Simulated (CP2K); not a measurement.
Two runs for the C K edge of tetrafluoroethylene. Run A: CP2K XAS_TDP, all-electron GAPW, PBEh(45%), aug-cc-pVDZ, TDA, no relativity. Run B differs in one setting.

First lines with a strength over 0.0015. A:

```
                             atom  energy (eV)  states  strength, one atom
C2 (bonded to C and 2 F), 2 alike       286.23       1              0.0658
                                        287.31       1              0.0535
                                        288.71       1              0.0215
                                        291.24       1              0.0016
                                        291.55       1              0.0075
```

B:

```
                             atom  energy (eV)  states  strength, one atom
C2 (bonded to C and 2 F), 2 alike       286.22       1              0.0653
                                        287.41       1              0.0552
                                        289.54       1              0.0281
                                        292.12       1              0.0239
                                        296.80       1              0.0739
```

Question: Which was it: GW2X switched on, the basis, scalar relativity switched on, the functional?

The basis (basis from aug-cc-pVDZ to 6-31G*; the lines alone don't name the new value). A basis moves diffuse and continuum lines far more than the leading valence line. Against PBEh(45%) in aug-cc-pVDZ, the leading line moves by -0.01 eV, to 286.22 eV. The next line of C2 over the strength cut lies 1.19 eV higher, against 1.08.

What the underlying runs cost (CP2K, PBEh(45%), all-electron, C2F4, 6 atoms), all on 2 threads of Arm Neoverse V1, shared host:

| run | basis | wall time |
| --- | --- | --- |
| core-level spectrum | aug-cc-pVDZ | 30 s |
| core-level spectrum (altered settings) | 6-31G* | 17 s |

[Banner, clock and machine lines of the logs are left out without a mark of their own.]

[Logs are printed without paths, hosts, clocks, repeated set-up lines and the standing remarks that a program may print on its own settings, such as how far it seeks lower states.]

[Hosts, paths, dates, database ids (printed as entryN), source tags and the programs' standing remarks are cut or masked in the printed files.]
